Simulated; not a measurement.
**How fast states decay through Y2Zn2AsPO2**

A new crystal, Y2Zn2AsPO2: structure, gap and complex bands. It is built by putting As for part of the P in the YZnPO structure of space group R-3m, with the volume rescaled by atomic radii. The parent structure comes from the Materials Project.

Calculated with an electronic-structure code; LDA DFT, plane waves, PAW files, in the first sound run; inputs show where later runs differ.

This is a report of a sequence of runs, with most program output left out.

The structure was built from a prototype and need not be the compound's stable phase.

### Step 1. Set-up

Symmetry: R3m, No. 160, trigonal system. The conventional cell has a = 3.934 Å, b = 3.934 Å, c = 30.698 Å, α = 90.00°, β = 90.00°, γ = 120.00°. Y has 4 O at 2.29 to 2.34 Å and 3 P at 3.03 Å nearest. Nearest to Y lie 4 O at 2.29 to 2.34 Å and 3 As at 3.03 Å. Zn has 3 As at 2.40 Å and 1 P at 2.59 Å nearest. Zn has 3 P at 2.40 Å and 1 As at 2.59 Å nearest. As has 4 Zn at 2.40 to 2.59 Å and 3 Y at 3.03 Å nearest. P has 4 Zn at 2.40 to 2.59 Å and 3 Y at 3.03 Å nearest. It derives from YZnPO. As for part of the P in the YZnPO structure of space group R-3m. Farther neighbours and most contacts between anions are not listed.

### Step 2. Relaxing the new crystal

The substituted atoms don't fit the parent's cell, so cell and atoms relax together. A small smearing keeps the run stable in case the gap closes on the way.

The input, input.yaml:

```yaml
crystal:
  lattice:
    - [1.9670559063, 1.135680257, 10.2327402082]
    - [-1.9670559063, 1.135680257, 10.2327402082]
    - [0.0, -2.2713605141, 10.2327402082]
  atoms:
    - { symbol: "Y", position: [0.379817, 0.379817, 0.379817] }
    - { symbol: "Y", position: [0.620183, 0.620183, 0.620183] }
    - { symbol: Zn, position: [0.196223, 0.196223, 0.196223] }
    - { symbol: Zn, position: [0.803777, 0.803777, 0.803777] }
    - { symbol: As, position: [0.888093, 0.888093, 0.888093] }
    - { symbol: P, position: [0.111907, 0.111907, 0.111907] }
    - { symbol: O, position: [0.305282, 0.305282, 0.305282] }
    - { symbol: O, position: [0.694718, 0.694718, 0.694718] }
kpoints:
  mp_grid: { grid: [6, 6, 6] }
scf:
  occupations: { method: gaussian, width: 0.03 }
hamiltonian:
  xc: lda
output:
  forces: true
  stress: true
relax:
  f_tol: 0.02
  max_steps: 60
  cell: {}
```

Run with:

```sh
> dft run input.yaml --threads 2 --pin off --max-ram 4096MiB --backend cpu --events-out ev --progress --plain --runs-dir out
```

The job ended after 44 s (2 threads of AMD EPYC 9R45, shared host; peak memory 0.57 GiB).

Step by step:

| step | energy less that of the first step (eV) | largest force component (eV/Å) | pressure (GPa) | volume (Å³) |
| --- | --- | --- | --- | --- |
| 1 | 0.0000 | 0.9877 | -7.31 | 137.16 |
| 2 | -0.0766 | 1.3894 | 4.35 | 123.71 |
| 3 | -0.2717 | 0.1801 | -0.75 | 129.25 |
| 4 | -0.2793 | 0.1558 | -0.10 | 128.29 |
| 5 | -0.2799 | 0.1423 | -0.20 | 128.51 |
| 6 | -0.2836 | 0.0317 | 0.00 | 128.26 |
| 7 | -0.2837 | 0.0118 | 0.00 | 128.25 |
| 8* | -0.2724 | 0.0114 | -0.13 | 128.25 |
| 9 | -0.2727 | 0.0071 | 0.01 | 128.11 |
| 10* | -0.2724 | 0.0071 | 0.00 | 128.11 |

Relaxation steps marked * repeat the geometry before them on a plane-wave basis chosen anew for their cell, so energy and pressure can jump there.

Forces are held to the 6 operations that the run works with; a distortion that breaks them can't arise in this run.

| conventional cell, symmetrised | before | after | change |
| --- | --- | --- | --- |
| a (Å) | 3.934 | 3.846 | -2.2 % |
| b (Å) | 3.934 | 3.846 | -2.2 % |
| c (Å) | 30.698 | 30.009 | -2.2 % |
| volume (Å³/atom) | 17.14 | 16.01 | -6.6 % |

The atoms that moved most (Å, as changes of fractional coordinates times the final cell):

| atom | dx | dy | dz | length |
| --- | --- | --- | --- | --- |
| Zn3 | 0.000 | 0.000 | -0.093 | 0.093 |
| Y2 | 0.000 | 0.000 | 0.049 | 0.049 |
| O7 | 0.000 | 0.000 | 0.035 | 0.035 |
| As5 | 0.000 | 0.000 | 0.033 | 0.033 |
| Zn4 | 0.000 | 0.000 | -0.030 | 0.030 |
| P6 | 0.000 | 0.000 | -0.024 | 0.024 |
| O8 | 0.000 | 0.000 | 0.023 | 0.023 |
| Y1 | 0.000 | 0.000 | 0.006 | 0.006 |

Numbers from this step:

```
free energy  : -20604.0819 eV
Fermi energy : 11.83 eV
pressure     : 0.003861 GPa
```

The largest force component on a free atom ends at 0.0071 eV/Å.

### Step 3. Band edges

The energy window and the wavevectors of the next steps follow from the band edges, so these are searched first, off the mesh as well.

The input, input.yaml:

```yaml
crystal:
  lattice:
    - [1.9227998636, 1.1101290188, 10.0030283119]
    - [-1.9227998636, 1.1101290188, 10.0030283119]
    - [0.0, -2.2202580377, 10.0030283119]
  atoms:
    - { symbol: "Y", position: [0.3800315575, 0.3800315575, 0.3800315575] }
    - { symbol: "Y", position: [0.6218025683, 0.6218025683, 0.6218025683] }
    - { symbol: Zn, position: [0.1931378078, 0.1931378078, 0.1931378078] }
    - { symbol: Zn, position: [0.8027874075, 0.8027874075, 0.8027874075] }
    - { symbol: As, position: [0.8891976187, 0.8891976187, 0.8891976187] }
    - { symbol: P, position: [0.1111230032, 0.1111230032, 0.1111230032] }
    - { symbol: O, position: [0.3064386603, 0.3064386603, 0.3064386603] }
    - { symbol: O, position: [0.6954813767, 0.6954813767, 0.6954813767] }
kpoints:
  mp_grid: { grid: [8, 8, 8] }
  band_path: { path: [VBM, CBM], npoints: 30 }
scf:
  occupations: { method: fixed }
hamiltonian:
  xc: lda
output:
  eigenvalues: true
  write_potential: true
  write_density: true
  volumetric_format: npy
  elf: true
```

Elapsed: 29 s, on 2 threads; peak memory 0.63 GiB.

Numbers from this step:

* free energy: -20604.0970 eV
* Fermi energy: 11.44 eV
* gap on the k-mesh: 0.7748 eV
* gap on path: 0.7576 eV, by band count; negative where bands overlap
* direct gap on path: 1.182 eV
* edge places on path: 0, 1.048 1/A along the path

The electronic bands at the labelled points (eV, zero at the Fermi level (highest filled level under fixed occupations); v1 is the highest filled band, c1 the lowest empty one):

| point | v4 | v3 | v2 | v1 | c1 | c2 | c3 | c4 |
| --- | --- | --- | --- | --- | --- | --- | --- | --- |
| VBM | -0.99 | -0.99 | 0.00 | 0.00 | 1.18 | 1.72 | 2.17 | 2.17 |
| halfway | -2.71 | -2.37 | -1.77 | -1.26 | 1.76 | 2.13 | 2.52 | 2.76 |
| CBM | -3.60 | -3.04 | -2.98 | -2.61 | 0.76 | 1.91 | 2.28 | 2.92 |

ELF in the ac plane of the conventional cell at fractional y = 0.000, with atoms of Y and Zn and As and P and O within 0.2 Å of it. It is the smooth field of the valence electrons, not physical close to the nuclei.

Ten even steps from '0' (0.02) to '9' (0.79), each cell a mean:
```
00000111110000
77532100012467
24898522369973
56654222234566
00123444442200
11235777764321
55421122211355
78862001014798
77631245311477
88741123212688
00136788875210
00013333332100
00123444443100
01135777765210
89851122212688
77531244311467
79962011014898
54321122211244
11235788874211
00122344332210
55664322235665
45787522368864
65421111012356
00000111110000
```
Columns run along a (3.8 Å), rows up along c (30.0 Å), edges of the conventional cell, whose origin can differ from the input's. Atoms in or near the plane, at fractional coordinates: Y at (0.00, 0.62), Y at (0.00, 0.38), Zn at (0.00, 0.81), Zn at (0.00, 0.20), As at (0.00, 0.11), P at (0.00, 0.89), O at (0.00, 0.69), O at (0.00, 0.30).

Electrostatic potential energy in the ac plane of the conventional cell at fractional y = 0.000, with atoms of Y and Zn and As and P and O within 0.2 Å of it. With pseudopotentials it is smooth inside the atoms' cores, unlike the true potential.

Ten even steps from '0' (-37 eV) to '9' (15 eV), each cell a mean:
```
99999888899999
89999888889999
00379999998610
67899999999876
12479999998631
78899988999988
88999888889998
23699988899852
23478999998643
12368999997531
99999988999999
99999999999999
99999988999999
99999998999999
11368999987421
34578999998643
13699888899852
89999888889999
56789999999876
23579999998642
77889999999877
88679999998678
99999888889999
99999988899999
```
Columns run along a (3.8 Å; values clipped at the 3rd and 97th percentile), rows up along c (30.0 Å), edges of the conventional cell, whose origin can differ from the input's. Atoms in or near the plane, at fractional coordinates: Y at (0.00, 0.62), Y at (0.00, 0.38), Zn at (0.00, 0.81), Zn at (0.00, 0.20), As at (0.00, 0.11), P at (0.00, 0.89), O at (0.00, 0.69), O at (0.00, 0.30).

Valence density in the ac plane of the conventional cell at fractional y = 0.000, with atoms of Y and Zn and As and P and O within 0.2 Å of it. It is the smooth field of the valence electrons, not physical close to the nuclei.

Ten steps, logarithmic in the rise over the least value, from '0' (0 e/Å³) to '9' (18 e/Å³), each cell a mean:
```
00000111110000
11111111111111
22322111112332
22211111111222
98421111111369
22111112111112
33211111111123
76421000011356
55421111111345
55421111011355
00011122211000
00001111110000
00001122111000
00011122211000
55431100012355
54321111111245
76421111111356
32111111111122
54211111111235
97421111111358
54321111111235
98532110112369
11111111111111
00000111110000
```
Columns run along a (3.8 Å), rows up along c (30.0 Å), edges of the conventional cell, whose origin can differ from the input's. Atoms in or near the plane, at fractional coordinates: Y at (0.00, 0.62), Y at (0.00, 0.38), Zn at (0.00, 0.81), Zn at (0.00, 0.20), As at (0.00, 0.11), P at (0.00, 0.89), O at (0.00, 0.69), O at (0.00, 0.30).

The searched edges give 0.758 eV, against 0.775 eV on the mesh.

### Step 4. Decaying states in the gap, plane (001)

This step: LDA DFT, plane waves, PAW files; complex bands by layer matching along the plane's normal.

The same crystal is laid in a cell whose first two vectors span the (001) plane (indices of the standard conventional cell, whose axes can be ordered otherwise than in the bulk input). At fixed energy and wavevector in the plane the solver finds all kz, real and complex. A few wavevectors are listed, (0, 0), (-0.3047, 0.3073) and (0.3047, -0.388) in units of the plane's reciprocal vectors; the slowest state needn't be among them.

The input, input.yaml:

```yaml
crystal:
  lattice:
    - [3.845599727, 0.0, 0.0]
    - [1.922799864, 3.330387057, 0.0]
    - [1.922799864, -1.110129019, 10.003028312]
  atoms:
    - { symbol: "Y", position: [0.760063115, 0.6199684425, 0.8599053275] }
    - { symbol: "Y", position: [0.2436051366, 0.3781974317, 0.1345922951] }
    - { symbol: Zn, position: [0.3862756156, 0.8068621922, 0.4205865766] }
    - { symbol: Zn, position: [0.605574815, 0.1972125925, 0.5916377775] }
    - { symbol: As, position: [0.7783952374, 0.1108023813, 0.3324071439] }
    - { symbol: P, position: [0.2222460064, 0.8888769968, 0.6666309904] }
    - { symbol: O, position: [0.6128773206, 0.6935613397, 0.0806840191] }
    - { symbol: O, position: [0.3909627534, 0.3045186233, 0.9135558699] }
kpoints:
  mp_grid: { grid: [8, 8, 8] }
scf:
  occupations: { method: fixed }
hamiltonian:
  xc: lda
output:
  eigenvalues: true
  transmission:
    leads: [[0, 0]]
    kpoints: [[0.0, 0.0], [-0.3047, 0.3073], [0.3047, -0.388]]
    e_range: [-1.0, 1.76]
    de: 0.07
```

The job ended after 21 s (2 threads; peak memory 0.63 GiB).

Numbers from this step:

| Item | Value |
| --- | --- |
| level to which the leads are filled | 0.3874 eV from the Fermi level |
| decay constant at the filling level, zone centre | 0.1455 Å⁻¹ |
| decay constant at the filling level, slowest listed point | 0.1455 Å⁻¹ |

K parallel (0, 0); values up to 1.5 1/Å, a degenerate pair printed once or twice; energies at which all values exceed this have no row. The Im kz of the slowest decaying states by energy, zero at the highest filled level on the SCF mesh:

| energy (eV) | decay 1 (Å⁻¹) | decay 2 (Å⁻¹) | decay 3 (Å⁻¹) | decay 4 (Å⁻¹) |
| --- | --- | --- | --- | --- |
| -1.00 | 0.136 | 0.145 | 0.693 | 0.847 |
| -0.79 | 0.171 | 0.302 | 0.695 | 0.833 |
| -0.58 | 0.185 | 0.315 | 0.690 | 0.817 |
| -0.44 | 0.190 | 0.297 | 0.685 | 0.728 |
| -0.23 | 0.191 | 0.228 | 0.653 | 0.675 |
| -0.02 | 0.185 | 0.594 | 0.662 | 0.924 |
| 0.19 | 0.170 | 0.241 | 0.539 | 0.646 |
| 0.40 | 0.146 | 0.297 | 0.485 | 0.627 |
| 0.54 | 0.120 | 0.317 | 0.447 | 0.613 |
| 0.75 | 0.0417 | 0.335 | 0.385 | 0.590 |
| 0.96 | 0.309 | 0.343 | 0.563 | 0.893 |
| 1.17 | 0.172 | 0.343 | 0.531 | 0.879 |
| 1.31 | 0.112 | 0.341 | 0.507 | 0.869 |
| 1.52 | 0.130 | 0.333 | 0.464 | 0.852 |
| 1.73 | 0.0215 | 0.190 | 0.324 | 0.404 |

K parallel (-0.3047, 0.3073); values up to 1.5 1/Å, a degenerate pair printed once or twice; energies at which all values exceed this have no row. Table of Im kz of the slowest decaying states by energy, zero at the highest filled level on the SCF mesh:

| energy (eV) | decay 1 (Å⁻¹) | decay 2 (Å⁻¹) | decay 3 (Å⁻¹) | decay 4 (Å⁻¹) |
| --- | --- | --- | --- | --- |
| -1.00 | 0.308 | 0.311 | 0.311 | 1.12 |
| -0.86 | 0.307 | 0.313 | 0.313 | 1.14 |
| -0.79 | 0.306 | 0.313 | 0.313 | 1.15 |
| -0.65 | 0.303 | 0.313 | 0.314 | 1.12 |
| -0.58 | 0.301 | 0.313 | 0.313 | 1.11 |
| -0.44 | 0.295 | 0.311 | 0.311 | 1.09 |
| -0.37 | 0.292 | 0.310 | 0.310 | 1.08 |
| -0.23 | 0.284 | 0.306 | 0.307 | 1.05 |
| -0.16 | 0.279 | 0.304 | 0.304 | 1.04 |
| -0.02 | 0.268 | 0.298 | 0.299 | 1.03 |
| 0.12 | 0.254 | 0.291 | 0.292 | 1.01 |
| 0.19 | 0.245 | 0.287 | 0.288 | 0.997 |
| 0.33 | 0.225 | 0.277 | 0.278 | 0.979 |
| 0.40 | 0.213 | 0.271 | 0.273 | 0.970 |
| 0.54 | 0.179 | 0.257 | 0.260 | 0.952 |
| 0.61 | 0.155 | 0.250 | 0.252 | 0.943 |
| 0.75 | 0.0396 | 0.230 | 0.233 | 0.926 |
| 0.89 | 0.208 | 0.212 | 0.908 | 0.912 |
| 0.96 | 0.104 | 0.202 | 0.204 | 0.899 |
| 1.10 | 0.159 | 0.197 | 0.198 | 0.881 |
| 1.17 | 0.166 | 0.195 | 0.195 | 0.872 |
| 1.31 | 0.165 | 0.186 | 0.186 | 0.855 |
| 1.38 | 0.161 | 0.179 | 0.180 | 0.846 |
| 1.52 | 0.142 | 0.160 | 0.161 | 0.827 |
| 1.59 | 0.124 | 0.146 | 0.147 | 0.818 |
| 1.73 | 0.105 | 0.110 | 0.800 | 0.805 |

K parallel (0.3047, -0.388); values up to 1.5 1/Å, a degenerate pair printed once or twice; energies at which all values exceed this have no row. Im kz of the slowest decaying states against energy, zero at the highest filled level on the SCF mesh:

| energy (eV) | decay 1 (Å⁻¹) | decay 2 (Å⁻¹) | decay 3 (Å⁻¹) | decay 4 (Å⁻¹) |
| --- | --- | --- | --- | --- |
| -1.00 | 0.308 | 0.311 | 0.311 | 1.12 |
| -0.79 | 0.306 | 0.313 | 0.313 | 1.15 |
| -0.58 | 0.301 | 0.313 | 0.313 | 1.11 |
| -0.44 | 0.295 | 0.311 | 0.311 | 1.09 |
| -0.23 | 0.284 | 0.306 | 0.307 | 1.05 |
| -0.02 | 0.268 | 0.298 | 0.299 | 1.03 |
| 0.19 | 0.245 | 0.287 | 0.288 | 0.997 |
| 0.40 | 0.213 | 0.271 | 0.273 | 0.970 |
| 0.54 | 0.179 | 0.257 | 0.260 | 0.952 |
| 0.75 | 0.0396 | 0.230 | 0.233 | 0.926 |
| 0.96 | 0.104 | 0.202 | 0.204 | 0.899 |
| 1.17 | 0.166 | 0.195 | 0.195 | 0.872 |
| 1.31 | 0.165 | 0.186 | 0.186 | 0.855 |
| 1.52 | 0.142 | 0.160 | 0.161 | 0.827 |
| 1.73 | 0.105 | 0.110 | 0.800 | 0.805 |

At the listed wavevectors the last open channel is at -0.02 eV and the next at +0.82 eV on the grid. At +0.40 eV, the grid energy nearest the filling level (the middle of the gap on the SCF mesh), the slowest state at the listed wavevectors decays with κ = 0.145 Å⁻¹, its amplitude falling by e over 6.9 Å. Through 1 nm of this crystal that state's transmission falls by exp(−2 × 0.145 Å⁻¹ × 10 Å) = 0.054.

### Step 5. Decay over the two-dimensional zone

The listed points could miss the slowest state, so one energy near mid-gap is solved on a mesh of 12×12.

input.yaml, as its differences from that of step 4:

```diff
@@ -22,6 +22,2 @@
   eigenvalues: true
-  transmission:
-    leads: [[0, 0]]
-    kpoints: [[0.0, 0.0], [-0.3047, 0.3073], [0.3047, -0.388]]
-    e_range: [-1.0, 1.76]
-    de: 0.07
+  transmission: { leads: [[0, 0]], kmesh: [12, 12], e_range: [0.38, 0.39], de: 0.05 }
```

Wall time 15 s (2 threads); peak memory 0.6 GiB; 29 s of CPU time.

Numbers from this step:

* least decay constant on the mesh: 0.1484 Å⁻¹

Slowest decay constant (1/Å; 0 where a channel is open) over k1 and k2. At 0.3800 eV from the Fermi level.

Ten even steps from '0' (0.148) to '9' (0.318):
```
664466889988
645468889888
644698888889
666998999899
668889229888
788892029888
688892298886
699899989966
698888889644
688898886454
688998866446
766666766666
```
Columns: k1 (b1) from -0.5 to 0.417; rows upwards: k2 (b2) from -0.5 to 0.417.

The least value on the mesh is 0.148 Å⁻¹ at +0.38 eV. At that energy the listed points give about 0.148 Å⁻¹ by interpolation, so the mesh holds no clearly slower state.

### Step 6. Decaying states in the gap, plane (101)

The same for the (101) plane, at (0, 0) and (0.3047, 0.3047), to see how the decay depends on direction.

The input, input.yaml:

```yaml
crystal:
  lattice:
    - [10.246468717, 0.0, 0.0]
    - [0.721645558, 3.777282747, 0.0]
    - [0.721645558, 1.819706593, 3.310065387]
  atoms:
    - { symbol: "Y", position: [0.1400946725, 0.6199684425, 0.6199684425] }
    - { symbol: "Y", position: [0.8654077049, 0.3781974317, 0.3781974317] }
    - { symbol: Zn, position: [0.5794134234, 0.8068621922, 0.8068621922] }
    - { symbol: Zn, position: [0.4083622225, 0.1972125925, 0.1972125925] }
    - { symbol: As, position: [0.6675928561, 0.1108023813, 0.1108023813] }
    - { symbol: P, position: [0.3333690096, 0.8888769968, 0.8888769968] }
    - { symbol: O, position: [0.9193159809, 0.6935613397, 0.6935613397] }
    - { symbol: O, position: [0.0864441301, 0.3045186233, 0.3045186233] }
kpoints:
  mp_grid: { grid: [8, 8, 8] }
scf:
  occupations: { method: fixed }
hamiltonian:
  xc: lda
output:
  eigenvalues: true
  transmission:
    leads: [[0, 0]]
    kpoints: [[0.0, 0.0], [0.3047, 0.3047]]
    e_range: [-1.0, 1.76]
    de: 0.05
```

Run time: 60 s. Hardware: 2 threads; peak memory 1.5 GiB; 2 min of CPU time.

Numbers from this step:

```yaml
decay_constant_at_the_filling_level_zone_centre: 0.1144 Å⁻¹
decay_constant_at_the_filling_level_slowest_listed_point: 0.1144 Å⁻¹
```

K parallel (0, 0); values up to 1.5 1/Å, a degenerate pair printed once or twice; energies at which all values exceed this have no row. Table of Im kz of the slowest decaying states by energy, zero at the highest filled level on the SCF mesh:

| energy (eV) | decay 1 (Å⁻¹) | decay 2 (Å⁻¹) | decay 3 (Å⁻¹) | decay 4 (Å⁻¹) |
| --- | --- | --- | --- | --- |
| -1.00 | 0.346 | 0.350 | 0.388 | 0.638 |
| -0.85 | 0.0615 | 0.110 | 0.356 | 0.361 |
| -0.70 | 0.0887 | 0.160 | 0.353 | 0.371 |
| -0.60 | 0.101 | 0.182 | 0.348 | 0.373 |
| -0.45 | 0.115 | 0.207 | 0.338 | 0.366 |
| -0.30 | 0.125 | 0.225 | 0.324 | 0.357 |
| -0.20 | 0.130 | 0.234 | 0.313 | 0.350 |
| -0.05 | 0.0309 | 0.0665 | 0.136 | 0.241 |
| 0.00 | 0.0510 | 0.110 | 0.137 | 0.243 |
| 0.10 | 0.0753 | 0.139 | 0.166 | 0.242 |
| 0.25 | 0.0986 | 0.140 | 0.231 | 0.246 |
| 0.40 | 0.114 | 0.139 | 0.214 | 0.248 |
| 0.50 | 0.121 | 0.137 | 0.190 | 0.257 |
| 0.65 | 0.111 | 0.135 | 0.153 | 0.262 |
| 0.80 | 0.132 | 0.145 | 0.236 | 0.271 |
| 0.90 | 0.126 | 0.147 | 0.214 | 0.273 |
| 1.05 | 0.113 | 0.150 | 0.172 | 0.274 |
| 1.20 | 0.0787 | 0.0955 | 0.151 | 0.271 |
| 1.35 | 0.0661 | 0.113 | 0.150 | 0.266 |
| 1.50 | 0.148 | 0.216 | 0.257 | 0.292 |
| 1.60 | 0.145 | 0.189 | 0.249 | 0.274 |
| 1.75 | 0.103 | 0.138 | 0.153 | 0.234 |

K parallel (0, 0). The Re kz of states that move upwards by energy, zero at the highest filled level on the SCF mesh:

| energy (eV) | channel 1 (Å⁻¹) | channel 2 (Å⁻¹) | channel 3 (Å⁻¹) | channel 4 (Å⁻¹) |
| --- | --- | --- | --- | --- |
| -1.000 | -0.487 | -0.214 | -0.0598 | -0.0339 |
| -0.800 | -0.403 | -0.181 | - | - |
| -0.600 | -0.323 | -0.148 | - | - |
| -0.400 | -0.241 | -0.112 | - | - |
| -0.200 | -0.142 | -0.0664 | - | - |
| 0.000 | - | - | - | - |
| 0.200 | - | - | - | - |
| 0.400 | - | - | - | - |
| 0.600 | - | - | - | - |
| 0.800 | 0.0554 | - | - | - |
| 1.000 | 0.175 | - | - | - |
| 1.200 | 0.254 | - | - | - |
| 1.400 | -0.682 | 0.331 | - | - |
| 1.600 | -0.734 | -0.560 | 0.0865 | 0.440 |

K parallel (0.3047, 0.3047); values up to 1.5 1/Å, a degenerate pair printed once or twice; energies at which all values exceed this have no row. Im kz of the slowest decaying states against energy, zero at the highest filled level on the SCF mesh:

| energy (eV) | decay 1 (Å⁻¹) | decay 2 (Å⁻¹) | decay 3 (Å⁻¹) | decay 4 (Å⁻¹) |
| --- | --- | --- | --- | --- |
| -1.00 | 0.107 | 0.117 | 0.256 | 0.256 |
| -0.85 | 0.151 | 0.157 | 0.255 | 0.259 |
| -0.70 | 0.174 | 0.187 | 0.253 | 0.262 |
| -0.60 | 0.186 | 0.202 | 0.252 | 0.263 |
| -0.45 | 0.200 | 0.221 | 0.248 | 0.263 |
| -0.30 | 0.210 | 0.238 | 0.241 | 0.262 |
| -0.20 | 0.216 | 0.237 | 0.247 | 0.261 |
| -0.05 | 0.222 | 0.232 | 0.254 | 0.258 |
| 0.00 | 0.223 | 0.231 | 0.256 | 0.257 |
| 0.10 | 0.225 | 0.228 | 0.255 | 0.258 |
| 0.25 | 0.222 | 0.227 | 0.251 | 0.26 |
| 0.40 | 0.214 | 0.226 | 0.226 | 0.246 |
| 0.50 | 0.197 | 0.209 | 0.224 | 0.243 |
| 0.65 | 0.133 | 0.198 | 0.218 | 0.237 |
| 0.80 | 0.185 | 0.210 | 0.231 | 0.256 |
| 0.90 | 0.174 | 0.202 | 0.227 | 0.250 |
| 1.05 | 0.155 | 0.186 | 0.221 | 0.233 |
| 1.20 | 0.128 | 0.165 | 0.213 | 0.217 |
| 1.35 | 0.0846 | 0.138 | 0.196 | 0.202 |
| 1.50 | 0.0942 | 0.164 | 0.188 | 0.218 |
| 1.60 | 0.0756 | 0.0786 | 0.132 | 0.176 |
| 1.75 | 0.0592 | 0.0919 | 0.112 | 0.165 |

At the listed wavevectors the last open channel is at -0.10 eV and the next at +0.80 eV on the grid. At +0.40 eV, the grid energy nearest the filling level (the middle of the gap on the SCF mesh), the slowest state at the listed wavevectors decays with κ = 0.114 Å⁻¹, its amplitude falling by e over 8.7 Å; the first such run, plane (001), gave 0.145 Å⁻¹.

[end of part 1 of 2]

[Logs are printed without paths, hosts, clocks, repeated set-up lines and the standing remarks that a program may print on its own settings, such as how far it seeks lower states.]

[Hosts, paths, dates, database ids (printed as entryN), source tags and the programs' standing remarks are cut or masked in the printed files.]

[New means built here by substitution; the compound itself may be known and measured.]
